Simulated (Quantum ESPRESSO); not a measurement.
# Cd2SeS (invented, CuAu-ordered zincblende type): band edges, effective masses and transport

Aim: where do the bands of Cd2SeS (invented, CuAu-ordered zincblende type) have their extrema, how heavy are electrons and holes, and what Seebeck coefficient follows?

Calculated with Quantum ESPRESSO 7.5; DFT PBE, scalar-relativistic, plane waves, GBRV ultrasoft pseudopotentials.

This is a report of a sequence of runs, with most program output left out.

## 1. Set-up

It takes space group P-4m2 (No. 115, tetragonal). The conventional cell has a = 4.238 Å, b = 4.238 Å, c = 5.993 Å, α = 90.00°, β = 90.00°, γ = 90.00°. Nearest to S lie 4 Cd at 2.60 Å. Se has 4 Cd at 2.60 Å nearest. Nearest to Cd lie 2 S at 2.60 Å and 2 Se at 2.60 Å. Farther neighbours and most contacts between anions are not listed.

## 2. A first look on a coarse mesh

A coarse mesh with broad smearing shows cheaply whether there is a gap and how far the cell is from rest. The later settings follow from it.

probe.in reads:

```
&CONTROL
  calculation = 'scf'
  prefix      = 'x'
  outdir      = './tmp'
  pseudo_dir  = './pseudo'
  tprnfor     = .true.
  tstress     = .true.
  verbosity   = 'high'
/
&SYSTEM
  ibrav       = 0
  nat         = 4
  ntyp        = 3
  ecutwfc     = 40.0
  ecutrho     = 240.0
  occupations = 'smearing'
  smearing    = 'gaussian'
  degauss     = 0.01
/
&ELECTRONS
  conv_thr         = 1.0d-07
  mixing_beta      = 0.7
  electron_maxstep = 100
/
ATOMIC_SPECIES
 S      32.0600  S.upf
 Se     78.9710  Se.upf
 Cd    112.4140  Cd.upf
CELL_PARAMETERS angstrom
     4.237620000    0.000000000    0.000000000
     0.000000000    4.237620000    0.000000000
     0.000000000    0.000000000    5.992900000
ATOMIC_POSITIONS crystal
 S      0.000000000   0.000000000   0.000000000
 Se     0.500000000   0.500000000   0.500000000
 Cd     0.000000000   0.500000000   0.250000000
 Cd     0.500000000   0.000000000   0.750000000
K_POINTS automatic
 4 4 4 0 0 0
```

Started as:

```bash
$ OMP_NUM_THREADS=1 mpirun -n 4 pw.x -nk 4 -in probe.in > probe.out
```

Elapsed: 8 s, on 4 MPI ranks of AMD EPYC 9R14 (Zen 4), shared host; peak memory 0.11 GiB.

A gap read on the k-mesh alone can miss the band edges.

Numbers from this step:

```
free energy                  : -4045.3215 eV
energy per atom              : -1011.3304 eV
volume per atom              : 26.90 Å³
pressure                     : 2.206 GPa
gap on the ground-state mesh : 0.7978 eV
```

Force by atom:

```csv
atom,x (eV/Å),y (eV/Å),z (eV/Å),size
S1,0.000,0.000,0.000,0.000
Se2,0.000,0.000,0.000,0.000
Cd3,0.000,0.000,-0.626,0.626
Cd4,0.000,0.000,0.626,0.626
```

The cell starts compressed (2.2 GPa), and the mesh shows a gap of 0.80 eV.

## 3. Relaxation

Gaps and masses hang on the geometry, which is therefore relaxed at this level first.

relax.in reads:

```
&CONTROL
  calculation   = 'vc-relax'
  prefix        = 'x'
  outdir        = './tmp'
  pseudo_dir    = './pseudo'
  tprnfor       = .true.
  tstress       = .true.
  forc_conv_thr = 2.0d-05
  etot_conv_thr = 1.0d-07
  nstep         = 40
/
&SYSTEM
  ibrav       = 0
  nat         = 4
  ntyp        = 3
  ecutwfc     = 40.0
  ecutrho     = 240.0
  occupations = 'fixed'
  nbnd        = 20
/
&ELECTRONS
  conv_thr         = 1.0d-11
  mixing_beta      = 0.7
  electron_maxstep = 100
/
&IONS
/
&CELL
  press_conv_thr = 0.1
/
ATOMIC_SPECIES
 S      32.0600  S.upf
 Se     78.9710  Se.upf
 Cd    112.4140  Cd.upf
CELL_PARAMETERS angstrom
     4.237620000    0.000000000    0.000000000
     0.000000000    4.237620000    0.000000000
     0.000000000    0.000000000    5.992900000
ATOMIC_POSITIONS crystal
 S      0.000000000   0.000000000   0.000000000
 Se     0.500000000   0.500000000   0.500000000
 Cd     0.000000000   0.500000000   0.250000000
 Cd     0.500000000   0.000000000   0.750000000
K_POINTS automatic
 6 6 4 0 0 0
```

Started as:

```bash
$ OMP_NUM_THREADS=1 mpirun -n 4 pw.x -nk 4 -in relax.in > relax.out
```

Run time: 83 s. Hardware: 4 MPI ranks; peak memory 0.13 GiB.

Step by step:

```csv
step,energy less that of the first step (eV),largest force (eV/Å),volume (Å³)
1,0.0000,0.6246,107.62
2,-0.0265,0.5000,108.75
3,-0.0459,0.3707,109.80
4,-0.0613,0.1878,111.13
5,-0.0648,0.0606,111.81
6,-0.0652,0.0335,111.75
7,-0.0658,0.0050,111.38
8,-0.0658,0.0035,111.24
9,-0.0658,0.0004,111.21
10,-0.0658,0.0003,111.21
11,-0.0711,0.0005,111.21
```

| conventional cell, symmetrised | before | after | change |
| --- | --- | --- | --- |
| a (Å) | 4.238 | 4.284 | +1.1 % |
| b (Å) | 4.238 | 4.284 | +1.1 % |
| c (Å) | 5.993 | 6.058 | +1.1 % |
| volume (Å³/atom) | 26.90 | 27.80 | +3.3 % |

The atoms that moved most (Å, as changes of fractional coordinates times the final cell):

| atom | dx | dy | dz | length |
| --- | --- | --- | --- | --- |
| Cd4 | 0.000 | 0.000 | 0.073 | 0.073 |
| Cd3 | 0.000 | 0.000 | -0.073 | 0.073 |

The relaxed structure:

```cif
data_structure
_symmetry_space_group_name_H-M 'P 1'
_symmetry_Int_Tables_number 1
_cell_length_a 4.2844
_cell_length_b 4.2844
_cell_length_c 6.0584
_cell_angle_alpha 90.000
_cell_angle_beta 90.000
_cell_angle_gamma 90.000
_cell_volume 111.21
loop_
_atom_site_label
_atom_site_type_symbol
_atom_site_fract_x
_atom_site_fract_y
_atom_site_fract_z
_atom_site_occupancy
S1 S 0.00000 0.00000 0.00000 1
Se2 Se 0.50000 0.50000 0.50000 1
Cd3 Cd 0.00000 0.50000 0.23803 1
Cd4 Cd 0.50000 0.00000 0.76197 1
```

Numbers from this step:

```yaml
free_energy: -4045.4186 eV
energy_per_atom: -1011.3547 eV
volume_per_atom: 27.80 Å³
pressure: 0.085 GPa
gap_on_the_ground_state_mesh: 0.6842 eV
```

The relaxation ends with a largest force of 5.2e-4 eV/Å.

## 4. Ground state

The self-consistent density of the unstrained cell, on which its band runs build.

scf.in reads:

```
&CONTROL
  calculation = 'scf'
  prefix      = 'x'
  outdir      = './tmp'
  pseudo_dir  = './pseudo'
  tprnfor     = .true.
  tstress     = .true.
/
&SYSTEM
  ibrav       = 0
  nat         = 4
  ntyp        = 3
  ecutwfc     = 40.0
  ecutrho     = 240.0
  occupations = 'fixed'
  nbnd        = 20
/
&ELECTRONS
  conv_thr         = 1.0d-12
  mixing_beta      = 0.7
  electron_maxstep = 100
/
ATOMIC_SPECIES
 S      32.0600  S.upf
 Se     78.9710  Se.upf
 Cd    112.4140  Cd.upf
CELL_PARAMETERS angstrom
     4.284436244    0.000000000    0.000000000
     0.000000000    4.284436244    0.000000000
     0.000000000    0.000000000    6.058350992
ATOMIC_POSITIONS crystal
 S      0.000000000   0.000000000   0.000000000
 Se     0.500000000   0.500000000   0.500000000
 Cd     0.000000000   0.500000000   0.238029078
 Cd     0.500000000   0.000000000   0.761970922
K_POINTS automatic
 6 6 4 0 0 0
```

Started as:

```bash
$ OMP_NUM_THREADS=1 mpirun -n 4 pw.x -nk 4 -in scf.in > scf.out
```

Elapsed: 14 s, on 4 MPI ranks; peak memory 0.12 GiB.

At this level the gap is 0.68 eV on the k-mesh of the self-consistent run, which can miss the band edges.

## 5. Band mesh and path

Transport needs the bands over the whole zone. They are solved at fixed density on 14×14×10 points, with empty bands.

nscf.in, as its differences from scf.in of step 4:

```diff
@@ -1,3 +1,4 @@
 &CONTROL
-  calculation = 'scf'
+  verbosity = 'high'
+  calculation = 'nscf'
   prefix      = 'x'
@@ -5,6 +6,5 @@
   pseudo_dir  = './pseudo'
-  tprnfor     = .true.
-  tstress     = .true.
 /
 &SYSTEM
+  nbnd = 28
   ibrav       = 0
@@ -15,5 +15,6 @@
   occupations = 'fixed'
-  nbnd        = 20
 /
 &ELECTRONS
+  diago_full_acc = .true.
+  diago_thr_init = 1.0d-9
   conv_thr         = 1.0d-12
@@ -36,2 +37,2 @@
 K_POINTS automatic
- 6 6 4 0 0 0
+ 14 14 10 0 0 0
```

Started as:

```bash
$ OMP_NUM_THREADS=1 mpirun -n 4 pw.x -nk 4 -in nscf.in > nscf.out
```

Run time: 42 s. Hardware: 4 MPI ranks; peak memory 0.1 GiB.

Numbers from this step:

```yaml
gap_on_the_band_mesh: 0.6842 eV
```

## 6. Bands along a path

The levels are followed along a path through the zone.

A path through the symmetry points, for the eye.

bands.in, as its differences from nscf.in of step 5:

```diff
@@ -2,3 +2,3 @@
   verbosity = 'high'
-  calculation = 'nscf'
+  calculation = 'bands'
   prefix      = 'x'
@@ -36,3 +36,12 @@
  Cd     0.500000000   0.000000000   0.761970922
-K_POINTS automatic
- 14 14 10 0 0 0
+K_POINTS crystal
+ 75
+   0.000000000  0.000000000  0.000000000 1
+   0.000000000  0.062500000  0.000000000 1
+   0.000000000  0.125000000  0.000000000 1
+   0.000000000  0.187500000  0.000000000 1
+   0.000000000  0.250000000  0.000000000 1
+   0.000000000  0.312500000  0.000000000 1
+   0.000000000  0.375000000  0.000000000 1
+   0.000000000  0.437500000  0.000000000 1
+      [... 67 more points cut here ...]
```

Started as:

```bash
$ OMP_NUM_THREADS=1 mpirun -n 4 pw.x -nk 4 -in bands.in > bands.out
```

Elapsed: 17 s, on 4 MPI ranks; peak memory 0.1 GiB.

The electronic bands at the labelled points (eV, zero at the Fermi or highest occupied level of the dense run; v1 is the highest filled band, c1 the lowest empty one):

```
    point     v4     v3     v2     v1    c1    c2    c3    c4
        Γ  -1.79  -0.05   0.00   0.00  0.68  3.40  3.93  6.18
  halfway  -1.83  -1.49  -0.67  -0.15  2.33  3.92  5.09  5.71
        X  -1.94  -1.90  -1.00  -0.48  3.71  3.84  5.71  6.08
  halfway  -1.87  -1.79  -1.65  -1.32  3.92  4.21  4.51  4.51
        M  -1.91  -1.74  -1.74  -1.60  3.18  3.58  3.94  3.94
  halfway  -2.12  -2.01  -0.98  -0.95  3.21  4.47  4.93  5.35
        Γ  -1.79  -0.05   0.00   0.00  0.68  3.40  3.93  6.18
  halfway  -1.59  -1.16  -0.29  -0.29  1.91  3.58  3.98  5.51
        Z  -1.23  -1.23  -0.72  -0.72  3.22  3.26  4.43  4.56
  halfway  -1.11  -1.02  -0.83  -0.59  3.02  3.17  5.56  5.86
        R  -0.99  -0.76  -0.70  -0.46  2.46  2.66  6.56  6.57
  halfway  -2.02  -1.69  -1.19  -1.13  3.78  4.03  5.57  5.67
        A  -2.17  -2.07  -2.07  -2.01  4.91  4.91  5.25  5.34
  halfway  -2.08  -1.77  -0.80  -0.69  3.78  3.81  5.79  6.08
        Z  -1.23  -1.23  -0.72  -0.72  3.22  3.26  4.43  4.56
jump to X  -1.94  -1.90  -1.00  -0.48  3.71  3.84  5.71  6.08
  halfway  -1.31  -1.27  -1.00  -0.47  3.06  3.23  6.04  6.20
        R  -0.99  -0.76  -0.70  -0.46  2.46  2.66  6.56  6.57
jump to M  -1.91  -1.74  -1.74  -1.60  3.18  3.58  3.94  3.94
  halfway  -2.04  -1.91  -1.91  -1.81  3.95  4.19  4.38  4.38
        A  -2.17  -2.07  -2.07  -2.01  4.91  4.91  5.25  5.34
```

On this path the gap is direct, 0.68 eV, with the valence top at Γ and the conduction bottom at Γ.

## 7. Effective masses

The curvature is taken from levels at small steps around each extremum, in 13 directions and at two step lengths.

bands.in, as its differences from that of step 6:

```diff
@@ -37,11 +37,11 @@
 K_POINTS crystal
- 75
+ 159
    0.000000000  0.000000000  0.000000000 1
-   0.000000000  0.062500000  0.000000000 1
-   0.000000000  0.125000000  0.000000000 1
-   0.000000000  0.187500000  0.000000000 1
-   0.000000000  0.250000000  0.000000000 1
-   0.000000000  0.312500000  0.000000000 1
-   0.000000000  0.375000000  0.000000000 1
-   0.000000000  0.437500000  0.000000000 1
-      [... 67 more points cut here ...]
+   0.005455114  0.000000000  0.000000000 1
+   0.000000000  0.005455114  0.000000000 1
+   0.000000000  0.000000000  0.007713732 1
+   0.003857348  0.003857348  0.000000000 1
+   0.003857348 -0.003857348  0.000000000 1
+   0.003857348  0.000000000  0.005454432 1
+   0.003857348  0.000000000 -0.005454432 1
+      [... 151 more points cut here ...]
```

Wall time 32 s (4 MPI ranks); peak memory 0.1 GiB.

Numbers from this step:

* gap: 0.6842 eV
* least direct gap at the extrema: 0.6842 eV

Principal masses from central differences at 0.008 and 0.03 1/Å; none where several bands meet, where no mass tensor could be fitted or where the gap at the point is too small for a parabola; 0.04 and 0.08 1/Å away from Γ, extrapolated to zero step, since the plane-wave count jumps with k. Band extrema:

| band | point | k1 | k2 | k3 | valleys in the zone | degeneracy | E - E_VBM (eV) | direct gap there (eV) | m1 (m_e) | m2 (m_e) | m3 (m_e) | DOS mass of one valley (m_e) | conductivity mass (m_e) | non-parabolicity (1/eV) |
| --- | --- | --- | --- | --- | --- | --- | --- | --- | --- | --- | --- | --- | --- | --- |
| conduction | Γ | 0 | 0 | 0 | 1 | 1 | 0.6842 | 0.6842 | 0.0774 | 0.0774 | 0.0802 | 0.0783 | 0.0783 | 1.4 |
| valence | Γ | 0 | 0 | 0 | 1 | 2 | 0 | 0.6842 | - | - | - | - | - | - |
| valence | R | 0 | 0.5 | 0.5 | 2 | 1 | -0.4557 | 2.919 | 0.227 | 2.98 | 18 | 2.3 | 0.627 | - |

Cartesian directions of the cell. Directional masses, by row:

```csv
band,point,branch from the edge,offset from the edge (eV),m along 100 (m_e),m along 010 (m_e),m along 001 (m_e),m along 110 (m_e),m along 101 (m_e),m along 011 (m_e),m along 111 (m_e)
conduction,Γ,1,0,0.0774,0.0774,0.0802,0.0774,0.0788,0.0788,0.0783
valence,Γ,1,0,3.64,3.64,0.796,0.75,1.31,1.31,0.764
valence,Γ,2,0,0.0741,0.0741,0.796,0.0804,0.14,0.14,0.117
valence,Γ,3,0.0463,0.769,0.769,0.0836,0.77,0.146,0.146,0.198
valence,R,1,0,0.227,2.99,17,0.422,0.449,5.09,0.628
```

The band alignment (eV, zero at the valence-band maximum):

```
              energy (eV)
conduction Γ         0.68
   valence Γ         0.00
   valence Γ         0.00
   valence Γ        -0.05
   valence R        -0.46
```

The refined gap is 0.684 eV, within a few meV of the value on the ground-state mesh.

(Continued in part 2 of 2.)

[Launcher and loader lines and one remark on files are left out of these logs.]

[Logs are printed without paths, hosts, clocks, repeated set-up lines and the standing remarks that a program may print on its own settings, such as how far it seeks lower states.]

[Hosts, paths, dates, database ids (printed as entryN), source tags and the programs' standing remarks are cut or masked in the printed files.]
